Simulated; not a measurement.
# Simulated STM of Au(110)-(3x1)-Ce, hollow site, part 3 of 3

Wanted: filled- and empty-state images of Au(110)-(3x1)-Ce, hollow site.

Plane-wave DFT, PBEsol, built-in PAW (the session's first sound run).

So far, work function, upper face (eV): step 2 (relaxing the slab) 2.33.

### 3. Images and spectra (continued)

Level of this step: plane-wave DFT, PBEsol, built-in PAW; Tersoff-Hamann images.

Band density in the cb plane at fractional x = 0.500, with atoms of Au and Ce within 0.2 Å of it.

Ten steps, logarithmic in the rise over the least value, from '0' (0.00 Å⁻³) to '9' (0.59 Å⁻³), each cell a mean:
```
00111111111000111121111110000000000000000000
00011112321101123222111100000000000000000000
00001123432101234432110000000000000000000000
00001134542111345432110000000000000000000000
00001124432111244332100000000000000000000000
00001123321111133221100000000000000000000000
00000111211111111111000000000000000000000000
00000111111111111110000000000000000000000000
00000112211111112111000000000000000000000000
00001123322111133321100000000000000000000000
00001124442111344432100000000000000000000000
00001134542111345432110000000000000000000000
00001123432101234322110000000000000000000000
00011112221101122221111100000000000000000000
00111111111000111121111110000000000000000000
00111111111100111222212211100000000000000000
00011112222111122222222343210000000000000000
00011123432111234323334776321000000000000000
00011134542211245423456998411000000000000000
00011134532211235423446998411000000000000000
00011123432111233323333675311000000000000000
00011112221111122222222333210000000000000000
00111111111000111222111211000000000000000000
```
Columns run along c (16.0 Å, from fractional 0.28 to 0.92 of the cell), rows up along b (8.7 Å). Atoms in or near the plane, at fractional coordinates: Au at (0.39, 0.17), Au at (0.39, 0.50), Au at (0.39, 0.83), Au at (0.51, 0.17), Au at (0.51, 0.50), Au at (0.51, 0.83), Ce at (0.62, 0.17).

Band density in the cb plane at fractional x = 0.500, with atoms of Au and Ce within 0.2 Å of it.

Ten steps, logarithmic in the rise over the least value, from '0' (0.00 Å⁻³) to '9' (0.67 Å⁻³), each cell a mean:
```
00111112221111122222222111000000000000000000
00111123432111234322211110000000000000000000
00111134543112345532211100000000000000000000
00011235653112356542211000000000000000000000
00111235543111355532111000000000000000000000
00111234432111244422111000000000000000000000
00111122222111122221111000000000000000000000
00111112221111111111111000000000000000000000
00111122322111123221111000000000000000000000
00111234442111245422111000000000000000000000
00011235543111356532111000000000000000000000
00011235653112356542211000000000000000000000
00111134542112345432211100000000000000000000
00111123332111234322221110000000000000000000
00111112211111122222222111000000000000000000
00111111211111122222222221100000000000000000
00111123332111233322223444311000000000000000
00111134543211345433334776421000000000000000
00111235653211356533446998421000000000000000
00111235653211356533446998421000000000000000
00111134542111344433334676421000000000000000
00111123322111233322222333210000000000000000
00111111111111122222222211100000000000000000
```
Columns run along c (16.0 Å, from fractional 0.28 to 0.92 of the cell), rows up along b (8.7 Å). Atoms in or near the plane, at fractional coordinates: Au at (0.39, 0.17), Au at (0.39, 0.50), Au at (0.39, 0.83), Au at (0.51, 0.17), Au at (0.51, 0.50), Au at (0.51, 0.83), Ce at (0.62, 0.17).

By hand: a state at energy E under a flat barrier decays with κ = 0.512 √(barrier in eV) Å⁻¹. For the window at +0.1 V the mean barrier is 2.34 − (+0.05) = 2.29 eV, so κ = 0.77 Å⁻¹ for states at the zone centre; the fit gives 0.76 Å⁻¹. The two agree.

Over the biases and setpoints the corrugation runs from 1.8 to 3.2 Å.

### 4. Another functional: hamiltonian.xc = "pbe"

This step: plane-wave DFT, PBE, built-in PAW; Tersoff-Hamann images, but for the change named below.

The geometry is kept and the functional is PBE; other changes against the main runs: but for the change named below files.

input.yaml

```yaml
crystal:
  lattice:
    - [4.08, 0.0, 0.0]
    - [0.0, 8.6549870017, 0.0]
    - [0.0, 0.0, 25.1741543905]
  atoms:
    - { symbol: Au, position: [0.0, 1.7e-09, 0.3376478855] }
    - { symbol: Au, position: [0.0, 0.3333333317, 0.3376478855] }
    - { symbol: Au, position: [0.0, 0.6666666667, 0.3376478855] }
    - { symbol: Au, position: [0.5, 0.1666666667, 0.3949486318] }
    - { symbol: Au, position: [0.5, 0.5000000017, 0.3949486318] }
    - { symbol: Au, position: [0.5, 0.8333333317, 0.3949486318] }
    - { symbol: Au, position: [0.0, -0.0014299809, 0.4536025515] }
    - { symbol: Au, position: [0.0, 0.3347633142, 0.4536025515] }
    - { symbol: Au, position: [0.0, 0.6666666667, 0.4517519009] }
    - { symbol: Au, position: [0.5, 0.1666666667, 0.5095324568] }
    - { symbol: Au, position: [0.5, 0.501576898, 0.5126660549] }
    - { symbol: Au, position: [0.5, 0.8317564354, 0.5126660549] }
    - { symbol: Au, position: [0.0, -0.0135512685, 0.5719212879] }
    - { symbol: Au, position: [0.0, 0.3468846018, 0.5719212879] }
    - { symbol: Au, position: [0.0, 0.6666666667, 0.566145601] }
    - { symbol: Ce, position: [0.5, 0.1666666667, 0.6241617072] }
kpoints:
  mp_grid: { grid: [14, 8, 1] }
hamiltonian:
  xc: pbe
scf:
  occupations: { method: fermi_dirac, width: 0.05 }
  convergence: { dr2_threshold: 1.0e-09 }
  n_extra_bands: 31
efield:
  axis: 3
  dipole_correction: true
  ramp_position: 0.97
  ramp_width: 0.06
output:
  band_densities: [{ e_range: [-0.5, 0] }, { e_range: [0, 0.5] }]
  write_potential: true
  write_density: true
  volumetric_format: npy
```

Command:

```bash
$ dft run input.yaml --threads 4 --pin off --max-ram 12288MiB --backend cpu --events-out ev --progress --plain --runs-dir out
```

Numbers of over 12 decimals in the logs are rounded to 6 here.

The log of the run:

```text
[...]
Crystal: 16 atoms, lattice volume = 888.958 Å³
Basis set: ecut = 420 eV, 17297 PW (Γ)
Bands: 180, of which v1, the nominal top of the filled ones, is band 149 counted from 1 (148 counted from 0)
Symmetry: 4 space group operations
[...]
k-points: 40 of 112
[...]
SCF iter   1: F=—  HF=-203812.412355 eV  |F-HF|=—  |Δ(HF+E_count)|=         —  Δρ=1.39e-2  dr2=3.71e0  ethr=1.77e-3  p=0.402 e·Å  D=8.17e-2 V/Å  ΔV_dip=-2.06 eV  dr2_dipole=9.62e-1  V_vac-E_F(+/−)=2.48/4.54 eV  ⟨swp⟩=7.3  Hψ=27654  notcnv=0  defer=272
[...]
SCF iter  16: F=-203812.373943 eV  HF=-203812.373943 eV  |F-HF|=3.20e-10  |Δ(HF+E_count)|=  5.53e-10  Δρ=1.43e-7  dr2=4.04e-10  ethr=1.00e-12  p=0.536 e·Å  D=1.09e-1 V/Å  ΔV_dip=-2.75 eV  dr2_dipole=1.45e-10  V_vac-E_F(+/−)=2.30/5.05 eV  ⟨swp⟩=15.2  Hψ=27322  notcnv=0
SCF 1 converged in 16 iterations: F = -203812.373943 eV  dr2 = 4.04e-10
[...]
SCF converged after 16 iterations
Free energy (F): -203812.373943 eV
[...]
Internal energy: -203812.235145 eV  (E = F + TS)
E sigma→0 (E₀):  -203812.304544 eV
Entropy (-TS):   -0.138798 eV (-8.675 meV/atom)
Fermi energy:    3.918721 eV
Dipole field:    D = 0.109214 V/Å  (p = 0.536537 e·Å, saw-weighted, corrected)
Work function:   Φ+ = 2.3002 eV   Φ− = 5.0496 eV
[...]
--- Band table (eV; the first three rows and the last of 40) ---
  k-point 0: bands = [... 145 lower, 2.3252, 3.2238, 3.3019, 3.6564, 4.0137, 4.0688, 4.0837, 4.1694, ... 27 higher]
  k-point 1: bands = [... 145 lower, 2.3105, 3.0005, 3.4907, 3.7716, 4.0134, 4.0690, 4.0849, 4.1787, ... 27 higher]
  k-point 2: bands = [... 145 lower, 2.7847, 2.8973, 3.6160, 3.9821, 4.0129, 4.0690, 4.0900, 4.1788, ... 27 higher]
  k-point 39: bands = [... 145 lower, 3.4201, 3.5448, 3.5540, 3.9241, 4.0022, 4.0537, 4.0924, 4.1366, ... 27 higher]
--- Band densities, each state counted as filled ---
  window                                       electrons  max residual (eV)  cut levels
  e_range: [-0.5, 0]                            3.732143             2.3e-6           0
  e_range: [0, 0.5]                            15.535714             3.9e-4           0
```

Wall time 5.8 min (4 threads of Intel Xeon Platinum 8488C (Sapphire Rapids), shared host); peak memory 7.6 GiB; 23 min of CPU time.

This step gave:

| Item | Value |
| --- | --- |
| energy at zero smearing | -203812.3045 eV |
| work function, upper face | 2.300 eV |
| work function, lower face | 5.050 eV |
| dipole along the normal | 0.5365 e·Å |
| decay constant at -0.5 V | 0.8302 Å⁻¹ |
| decay constant at +0.5 V | 0.7328 Å⁻¹ |
| step between the vacuum levels | -2.749 eV |

The work function comes to 2.30 eV, -0.04 eV from the first level.

### 5. Another functional: hamiltonian.xc = "lda"

This step: plane-wave DFT, LDA, built-in PAW; Tersoff-Hamann images, but for the change named below.

The geometry is kept and the functional is LDA; other changes against the main runs: but for the change named below files.

Changes to input.yaml since step 4:

```diff
@@ -25,3 +25,3 @@
 hamiltonian:
-  xc: pbe
+  xc: lda
 scf:
```

The log of the run:

```text
[...]
Crystal: 16 atoms, lattice volume = 888.958 Å³
Basis set: ecut = 420 eV, 17297 PW (Γ)
Bands: 180, of which v1, the nominal top of the filled ones, is band 149 counted from 1 (148 counted from 0)
Symmetry: 4 space group operations
[...]
k-points: 40 of 112
[...]
SCF iter   1: F=—  HF=-199366.580742 eV  |F-HF|=—  |Δ(HF+E_count)|=         —  Δρ=7.05e-3  dr2=1.24e0  ethr=1.77e-3  p=0.402 e·Å  D=8.17e-2 V/Å  ΔV_dip=-2.06 eV  dr2_dipole=4.93e-1  V_vac-E_F(+/−)=2.89/4.95 eV  ⟨swp⟩=7.4  Hψ=27640  notcnv=0  defer=339
[...]
SCF iter  16: F=-199366.535103 eV  HF=-199366.535103 eV  |F-HF|=1.46e-9  |Δ(HF+E_count)|=  2.04e-10  Δρ=2.15e-7  dr2=3.95e-10  ethr=1.00e-12  p=0.560 e·Å  D=1.14e-1 V/Å  ΔV_dip=-2.87 eV  dr2_dipole=5.88e-11  V_vac-E_F(+/−)=2.58/5.46 eV  ⟨swp⟩=14.4  Hψ=26041  notcnv=0
SCF 1 converged in 16 iterations: F = -199366.535103 eV  dr2 = 3.95e-10
[...]
SCF converged after 16 iterations
Free energy (F): -199366.535103 eV
[...]
Internal energy: -199366.391230 eV  (E = F + TS)
E sigma→0 (E₀):  -199366.463166 eV
Entropy (-TS):   -0.143873 eV (-8.992 meV/atom)
Fermi energy:    3.552893 eV
Dipole field:    D = 0.114062 V/Å  (p = 0.560353 e·Å, saw-weighted, corrected)
Work function:   Φ+ = 2.5838 eV   Φ− = 5.4552 eV
[...]
--- Band table (eV; the first three rows and the last of 40) ---
  k-point 0: bands = [... 145 lower, 2.0166, 2.8506, 2.9383, 3.2861, 3.6538, 3.6894, 3.7180, 3.8081, ... 27 higher]
  k-point 1: bands = [... 145 lower, 1.9817, 2.6365, 3.1277, 3.3962, 3.6536, 3.6895, 3.7190, 3.8092, ... 27 higher]
  k-point 2: bands = [... 145 lower, 2.4293, 2.5514, 3.2556, 3.6170, 3.6540, 3.6898, 3.7241, 3.8093, ... 27 higher]
  k-point 39: bands = [... 145 lower, 3.0649, 3.1883, 3.2020, 3.5463, 3.6416, 3.6929, 3.7182, 3.7413, ... 27 higher]
--- Band densities, each state counted as filled ---
  window                                       electrons  max residual (eV)  cut levels
  e_range: [-0.5, 0]                            3.857143             2.0e-6           0
  e_range: [0, 0.5]                            15.517857             1.8e-5           0
```

The job ended after 5.3 min (4 threads; peak memory 7.6 GiB; 21 min of CPU time).

This step gave:

| Item | Value |
| --- | --- |
| energy at zero smearing | -199366.4632 eV |
| work function, upper face | 2.584 eV |
| work function, lower face | 5.455 eV |
| dipole along the normal | 0.5604 e·Å |
| decay constant at -0.5 V | 0.8961 Å⁻¹ |
| decay constant at +0.5 V | 0.8144 Å⁻¹ |
| step between the vacuum levels | -2.871 eV |

The work function comes to 2.58 eV, +0.25 eV from the first level.

### 6. The same run with other settings

This step: plane-wave DFT, PBEsol, built-in PAW; Tersoff-Hamann images.

A run with a changed input: it repeats the earlier run that gave the images with kpoints.mp_grid.grid from [14, 8, 1] to [4, 2, 1]; its output block differs too.

Changes to input.yaml since step 5:

```diff
@@ -23,5 +23,5 @@
 kpoints:
-  mp_grid: { grid: [14, 8, 1] }
+  mp_grid: { grid: [4, 2, 1] }
 hamiltonian:
-  xc: lda
+  xc: pbesol
 scf:
```

The log of the run:

```text
[...]
Crystal: 16 atoms, lattice volume = 888.958 Å³
Basis set: ecut = 420 eV, 17297 PW (Γ)
Bands: 180, of which v1, the nominal top of the filled ones, is band 149 counted from 1 (148 counted from 0)
Symmetry: 4 space group operations
[...]
k-points: 6 of 8
[...]
SCF iter   1: F=—  HF=-201586.718650 eV  |F-HF|=—  |Δ(HF+E_count)|=         —  Δρ=1.29e-2  dr2=2.42e0  ethr=1.77e-3  p=0.402 e·Å  D=8.17e-2 V/Å  ΔV_dip=-2.06 eV  dr2_dipole=5.22e-1  V_vac-E_F(+/−)=2.64/4.70 eV  ⟨swp⟩=7.2  Hψ=4234  notcnv=0  defer=47
[...]
SCF iter  19: F=-201586.633144 eV  HF=-201586.633144 eV  |F-HF|=2.62e-10  |Δ(HF+E_count)|=  2.33e-10  Δρ=1.23e-7  dr2=3.22e-10  ethr=1.00e-12  p=0.552 e·Å  D=1.12e-1 V/Å  ΔV_dip=-2.83 eV  dr2_dipole=6.27e-11  V_vac-E_F(+/−)=2.33/5.16 eV  ⟨swp⟩=14.3  Hψ=3015  notcnv=0
SCF 1 converged in 19 iterations: F = -201586.633144 eV  dr2 = 3.22e-10
[...]
SCF converged after 19 iterations
Free energy (F): -201586.633144 eV
[...]
Internal energy: -201586.477508 eV  (E = F + TS)
E sigma→0 (E₀):  -201586.555326 eV
Entropy (-TS):   -0.155636 eV (-9.727 meV/atom)
Fermi energy:    3.803167 eV
Dipole field:    D = 0.112445 V/Å  (p = 0.552410 e·Å, saw-weighted, corrected)
Work function:   Φ+ = 2.3342 eV   Φ− = 5.1649 eV
[...]
--- Band table (eV; the first three rows and the last of 6) ---
  k-point 0: bands = [... 145 lower, 2.2085, 3.0912, 3.1800, 3.5266, 3.9237, 3.9542, 3.9758, 4.0794, ... 27 higher]
  k-point 1: bands = [... 145 lower, 3.5979, 3.6357, 3.7124, 3.9175, 3.9234, 3.9883, 4.0135, 4.0309, ... 27 higher]
  k-point 2: bands = [... 145 lower, 2.5835, 3.1169, 3.4932, 3.7292, 3.9500, 3.9663, 4.0039, 4.0455, ... 27 higher]
  k-point 5: bands = [... 145 lower, 3.2904, 3.4226, 3.4406, 3.7836, 3.9026, 3.9509, 3.9759, 4.0187, ... 27 higher]
--- Band densities, each state counted as filled ---
  window                                       electrons  max residual (eV)  cut levels
  e_range: [-0.5, 0]                            4.250000             2.3e-6           0
  e_range: [0, 0.5]                            15.750000             1.9e-5           0
```

The job ended after 41 s (4 threads; peak memory 2.9 GiB).

```
                      quantity  this run  earlier run  difference
work function, upper face (eV)     2.334        2.337     -0.0027
work function, lower face (eV)     5.165        5.166     -8.2e-4
 dipole along the normal (e·Å)    0.5524       0.5521      3.6e-4
decay constant at -0.5 V (Å⁻¹)    0.8788       0.8545       0.024
decay constant at +0.5 V (Å⁻¹)    0.7938       0.7712       0.023
```

What moves beyond 0.01 in its unit (for the dipole 0.5 % and 5e-5 e·Å): decay constant at -0.5 V (+0.0244 Å⁻¹) and decay constant at +0.5 V (+0.0226 Å⁻¹).

The change shows in the results, which are not taken further.

### 7. A changed input

An input spoilt on purpose, to show how the run answers: it repeats the earlier run that gave the images with efield.amplitude to 0 and efield.dipole_correction from true to false, and scf.max_iter set to 80; its output block differs too.

Changes to input.yaml since step 6:

```diff
@@ -23,3 +23,3 @@
 kpoints:
-  mp_grid: { grid: [4, 2, 1] }
+  mp_grid: { grid: [14, 8, 1] }
 hamiltonian:
@@ -30,7 +30,9 @@
   n_extra_bands: 31
+  max_iter: 80
 efield:
   axis: 3
-  dipole_correction: true
+  dipole_correction: false
   ramp_position: 0.97
   ramp_width: 0.06
+  amplitude: 0
 output:
```

The log of the run:

```text
Error: invalid value for `efield.amplitude`: is zero with dipole_correction: false — the section would apply nothing; set a non-zero amplitude, enable dipole_correction, or remove the block
```

It took 0.03 s on 4 threads; peak memory 0.039 GiB.

The input was rejected at the start.

The program's message: “Error: invalid value for `efield.amplitude`: is zero with dipole_correction: false — the section would apply nothing; set a non-zero amplitude, enable dipole_correction, or remove the block”

The fault put into the input: a field block that applies nothing.

### 8. Outcome

| Property | Result |
| --- | --- |
| work function | 2.34 eV |
| filled states, sample bias -0.1 V, setpoint the mean density at 5 Å | corrugation 2.0 Å, highest 1.6 Å off the nearest upper atom (Au) |
| filled states, sample bias -0.5 V, setpoint the mean density at 5 Å | corrugation 1.9 Å, highest 1.6 Å off the nearest upper atom (Au) |
| filled states, sample bias -1 V, setpoint the mean density at 5 Å | corrugation 1.8 Å, highest 1.6 Å off the nearest upper atom (Au) |
| empty states, sample bias +0.1 V, setpoint the mean density at 5 Å | corrugation 3.2 Å, highest 1.6 Å off the nearest upper atom (Au) |
| empty states, sample bias +0.5 V, setpoint the mean density at 5 Å | corrugation 2.5 Å, highest 1.6 Å off the nearest upper atom (Au) |
| empty states, sample bias +1 V, setpoint the mean density at 5 Å | corrugation 2.6 Å, highest over Ce |

What this shows: The bright spots lie over a site between the upper atoms in the filled states and over a site between the upper atoms or, by bias and height, over Ce in the empty states, with corrugations from 1.8 to 3.2 Å. Between 3 and 5 Å the density falls as exp(−2κz) with κ from 0.62 to 0.88 Å⁻¹, so the current drops by a factor of 3.4 to 5.8 per ångström. Windows of 0.1 eV or less hold few states of the mesh, so their images are sensitive to sampling. The Tersoff-Hamann model takes an s-wave tip and leaves out forces between tip and sample. The in-plane cell was held at the value typed in, not relaxed. The main runs have no spin polarisation; a magnetic state could lie lower and would change these results. Spin-orbit coupling is left out, which matters for the bands of elements this heavy.

[Logs are printed without paths, hosts, clocks, repeated set-up lines and the standing remarks that a program may print on its own settings, such as how far it seeks lower states.]

[Hosts, paths, dates, database ids (printed as entryN), source tags and the programs' standing remarks are cut or masked in the printed files.]
